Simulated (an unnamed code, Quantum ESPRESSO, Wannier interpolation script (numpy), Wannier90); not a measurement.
**2H SnS2 monolayer: topological class of the filled bands**

Do the filled bands of 2H SnS2 monolayer carry a topological index?

Main program and level: unnamed code; PBE, plane waves, spinors with spin–orbit coupling.

## 1. Set-up

The cell holds 3 atoms: 1 Sn and 2 S. Its edges and angles: a = 3.109 Å, b = 3.109 Å, c = 16.160 Å, α = 90.0°, β = 90.0°, γ = 120.0°. own sheet built from covalent radii, 13 A of vacuum; start for a relaxation. Vacuum lies along c.

 

## 2. Coarse relaxation

The built sheet is only a guess, so atoms and in-plane cell are relaxed first, cheaply: no spin–orbit coupling and a coarse mesh. The height of the cell is held.

input.yaml reads:

```yaml
crystal:
  lattice:
    - [3.10856, 0.0, 0.0]
    - [-1.55428, 2.692092, 0.0]
    - [0.0, 0.0, 16.16]
  atoms:
    - { symbol: Sn, position: [0.0, 0.0, 0.5] }
    - { symbol: S, position: [0.33333333, 0.66666667, 0.59777989] }
    - { symbol: S, position: [0.33333333, 0.66666667, 0.40222011] }
kpoints:
  mp_grid: { grid: [6, 6, 1] }
scf:
  occupations: { method: fermi_dirac, width: 0.05 }
  max_iter: 100
hamiltonian:
  xc: pbe
relax:
  adjacent_minimum: "off"
  f_tol: 0.05
  max_steps: 40
  cell: { fix: [c, alpha, beta] }
```

On the command line:

```bash
> dft run input.yaml --threads 4 --pin off --max-ram 10240MiB --backend cpu --events-out ev --progress --plain --runs-dir out
```

Numbers of over 12 decimals in the logs are rounded to 6 here.

Log:

```text
Engine: dft, x86_64-unknown-linux-gnu
Pseudopotentials: kind: paw
Pseudopotential: Sn, paw, valence charge 14, recommended cutoff 420 eV (normal), Sn.paw
Pseudopotential: S, paw, valence charge 6, recommended cutoff 420 eV (normal), S.paw
Functional definition: PBE
  parameter kappa = 0.804
  parameter beta = 0.066725
  exchange = pbe_x(kappa = kappa, mu = beta*pi^2/3)
[...]
F+E_penalty+E_count = -7828.61143776 eV   max|allowed force component| = 5.228e-4 eV/Å   (the final SCF, on the basis selected at the relaxed cell)
  cell:  # Å, volume = 182.9262 Å³
    - [3.615364, 0, 0]
    - [-1.807682, 3.130997, 0]
    - [0, 0, 16.16]
  atoms:
    - { symbol: Sn, position: [3.7007434429898756e-17, 3.2895496857430804e-17, 0.500000] }
    - { symbol: S, position: [0.333333, 0.666667, 0.599982] }
    - { symbol: S, position: [0.333333, 0.666667, 0.400018] }
[key lines of the parts left out:]
SCF converged after 5 iterations
Free energy (F): -7828.611438 eV
Fermi energy:    -1.093173 eV
P = ⅓ Tr σ = 0.0077 GPa (0.077 kbar)
```

Elapsed: 9.5 s, on 4 threads of AMD EPYC 9R14 (Zen 4), shared host; peak memory 0.56 GiB.

Step by step:

```
step  energy less that of the first step (eV)  largest force component (eV/Å)  pressure (GPa)  volume (Å³)
   1                                   0.0000                          3.0300           17.64       135.24
   2                                  -1.5381                          0.3888            7.40       148.73
   3                                  -2.1924                          0.5043            4.11       162.87
   4                                  -2.4614                          0.4143            1.15       177.66
   5                                  -2.4847                          0.0435            0.18       181.28
   6                                  -2.4853                          0.0034            0.01       182.19
  7*                                  -2.5042                          0.0056            0.09       182.19
   8                                  -2.5045                          0.0006            0.01       182.93
  9*                                  -2.5046                          0.0005            0.01       182.93
```

Relaxation steps marked * repeat the geometry before them on a plane-wave basis chosen anew for their cell, so energy and pressure can jump there.

Forces are held to the 12 operations that the run works with; a distortion that breaks them can't arise in this run.

| cell as run | before | after | change |
| --- | --- | --- | --- |
| a (Å) | 3.109 | 3.615 | +16.3 % |
| b (Å) | 3.109 | 3.615 | +16.3 % |

The atoms that moved most (Å, along periodic axes as changes of fractional coordinates times the final cell, across vacuum about the mean position):

| atom | dx | dy | dz | length |
| --- | --- | --- | --- | --- |
| S3 | 0.000 | 0.000 | -0.036 | 0.036 |
| S2 | 0.000 | 0.000 | 0.036 | 0.036 |

Final coordinates:

```
Sn S
1.0
     3.61536    0.00000    0.00000
    -1.80768    3.13100    0.00000
     0.00000    0.00000   16.16000
Sn S
1 2
Direct
  0.00000 0.00000 0.50000
  0.33333 0.66667 0.59998
  0.33333 0.66667 0.40002
```

## 3. Relaxation

A finer mesh and a tighter force limit carry the relaxation on; a new start also renews the basis for the changed cell.

input.yaml reads:

```yaml
crystal:
  lattice:
    - [3.6153636583, 0.0, 0.0]
    - [-1.8076818292, 3.130996772, 0.0]
    - [0.0, 0.0, 16.16]
  atoms:
    - { symbol: Sn, position: [0.0, 0.0, 0.5] }
    - { symbol: S, position: [0.3333333333, 0.6666666667, 0.5999815731] }
    - { symbol: S, position: [0.3333333333, 0.6666666667, 0.4000184269] }
kpoints:
  mp_grid: { grid: [8, 8, 1] }
scf:
  occupations: { method: fermi_dirac, width: 0.05 }
  max_iter: 100
hamiltonian:
  xc: pbe
relax:
  adjacent_minimum: "off"
  f_tol: 0.01
  max_steps: 60
  cell: { fix: [c, alpha, beta] }
```

Log:

```text
[...]
Crystal: 3 atoms, lattice volume = 182.926 Å³
Basis set: ecut = 420 eV, 3535 PW (Γ), exchange–correlation on 50×50×240 points (8 copies of the dense FFT grid, shifted against one another)
Bands: 17, of which v1, the nominal top of the filled ones, is band 13 counted from 1 (12 counted from 0)
Symmetry: 12 space group operations
[...]
k-points: 10 of 64 (time reversal used)
[...]
P = ⅓ Tr σ = -0.0082 GPa (-0.082 kbar)
--- Relaxed structure (1 steps of the walk, 1 accepted, 1 SCFs on fresh bases) ---
[...]
cell:  # Å, volume = 182.9262 Å³
    - [3.615364, 2.8867530436711722e-11, 0.0]
    - [-1.807682, 3.130997, 0.0]
    - [0.0, 0.0, 16.16]
  atoms:
    - { symbol: Sn, position: [0, -2.878355989888598e-17, 0.500000] }
    - { symbol: S, position: [0.333333, 0.666667, 0.599982] }
    - { symbol: S, position: [0.333333, 0.666667, 0.400018] }
[key lines of the parts left out:]
SCF converged after 5 iterations
Free energy (F): -7828.621784 eV
Fermi energy:    -1.090368 eV
```

Run time: 1.2 s. Hardware: 4 threads; peak memory 0.55 GiB; 3.8 s of CPU time.

Little changed from the start: no atom moved by 0.005 Å and no cell edge by 0.1 %.

## 4. The state with spin–orbit coupling, the unnamed code

Spin–orbit coupling can change the order of the bands, so the run uses two-component states.

input.yaml, the sections that differ from step 3:

```yaml
kpoints:
  mp_grid: { grid: [7, 7, 1] }
  band_path:
    path:
      - [0.0, 0.0, 0.0]
      - [0.5, 0.0, 0.0]
      - [0.3333333333, 0.3333333333, 0.0]
      - [0.0, 0.0, 0.0]
    npoints: 15
scf:
  occupations: { method: fermi_dirac, width: 0.05 }
  n_extra_bands: 10
  max_iter: 120
magnetization:
  noncollinear: true
  spin_orbit: true
output:
  write_bands: true
  eigenvalues: true
checkpoint:
  write: ck
# crystal, hamiltonian: as in step 3
# relax: removed
```

Log:

```text
[...]
non-collinear run that drives no moment, with spin-orbit: no starting moment large enough to seed its density (crystal.atoms[].spin), no starting occupations that ask for one, no magnetisation constraint and no magnetic field, so the semilocal B_xc is pinned to zero
Crystal: 3 atoms, lattice volume = 182.926 Å³
Basis set: ecut = 420 eV, 3535 PW (Γ)
[...]
k-point 0: bands = [... 22 lower, -1.5160, -1.5160, -1.4458, -1.4458, -0.3803, -0.3803, 2.9420, 2.9420, ... 6 higher]
  k-point 1: bands = [... 22 lower, -2.2609, -2.2609, -1.6100, -1.6100, 0.3674, 0.3674, 2.7113, 2.7113, ... 6 higher]
  k-point 2: bands = [... 22 lower, -2.1918, -2.1918, -1.8780, -1.8780, 0.1194, 0.1194, 1.9609, 1.9609, ... 6 higher]
  k-point 7: bands = [... 22 lower, -3.4210, -3.3937, -1.6747, -1.6699, 0.1078, 0.1484, 1.5771, 1.7078, ... 6 higher]
[key lines of the parts left out:]
SCF converged after 8 iterations
Magnetization: |M| = 0.0000 μB,  M = (+0.0000, +0.0000, +0.0000) μB
Free energy (F): -7830.767235 eV
Fermi energy:    -1.045687 eV
```

Elapsed: 7.7 s, on 4 threads; peak memory 0.95 GiB.

Read from the output:

| Property | Result |
| --- | --- |
| Fermi energy | -1.046 eV |
| gap, the smaller of mesh and path | 0.752 eV |

The run, held to time reversal, converged; its Fermi energy lies at -1.05 eV on this program's zero.

## 5. Topological invariants

The run restarts from the converged density, follows the filled states over planes of the zone, and reads parities where the symmetry of the state allows it.

input.yaml, the sections that differ from step 4:

```yaml
kpoints:
  mp_grid: { grid: [7, 7, 1] }
checkpoint:
  read: ck
output:
  topological_invariants: true
# crystal, scf, hamiltonian, magnetization: as in step 4
```

Log:

```text
[...]
Crystal: 3 atoms, lattice volume = 182.926 Å³
Basis set: ecut = 420 eV, 3535 PW (Γ)
Bands: 36, of which v1, the nominal top of the filled ones, is band 26 counted from 1 (25 counted from 0)
Symmetry: 12 space group operations + 12 with time reversal
[...]
k-points: 8 of 49 (time reversal used)
[...]
--- Topological invariants of the lowest 26 bands, as many as the electrons (of this functional, at the state reached) ---
  two sampled axes: the sheet's index is ν = 0
  bands 26 and 27 are separated throughout the plane, as estimated from the states at the SCF's k-points
  smallest direct gap kept (no minimum is searched for): 1.0656 eV, known to 1.1e-4 eV, at k = (0.0000, 0.0000, 0.0000) in reciprocal vectors
  plane       ν
  k3 = 0      0
[key lines of the parts left out:]
Converged-ψ floor refinement (derivative, response, wavefunction or occupation consumer): ⟨swp⟩=7.0  Hψ=1970  notcnv=0
SCF converged after 3 iterations
Magnetization: |M| = 0.0000 μB,  M = (+0.0000, +0.0000, +0.0000) μB
Free energy (F): -7830.767235 eV
Fermi energy:    -1.045704 eV
```

The job ended after 8.5 s (4 threads; peak memory 0.95 GiB).

Planes of the zone:

```csv
normal,place,result
b3,centre,ν = 0
```

The Z₂ index is 0: no edge states are protected by time reversal.

## 6. Summary of results

| Property | Result |
| --- | --- |
| direct gap between filled and empty bands | open |
| Z₂ index of the sheet | 0 |

The Z₂ index is 0: no edge states are protected by time reversal.

[Logs and program files are shortened in this print: banners, set-up blocks, solver, clock and traceback lines can be left out without a mark of their own.]

[Logs are printed without paths, hosts, clocks, repeated set-up lines and the standing remarks that a program may print on its own settings, such as how far it seeks lower states.]

[Hosts, paths, dates, database ids (printed as entryN), source tags and the programs' standing remarks are cut or masked in the printed files.]

[Where a cell is said to come from a database of computed structures, the database is the Materials Project.]

[Lattice constants of own cells that a recipe calls measured were typed without a cited source.]

[This study's Quantum ESPRESSO runs used version 7.5.]
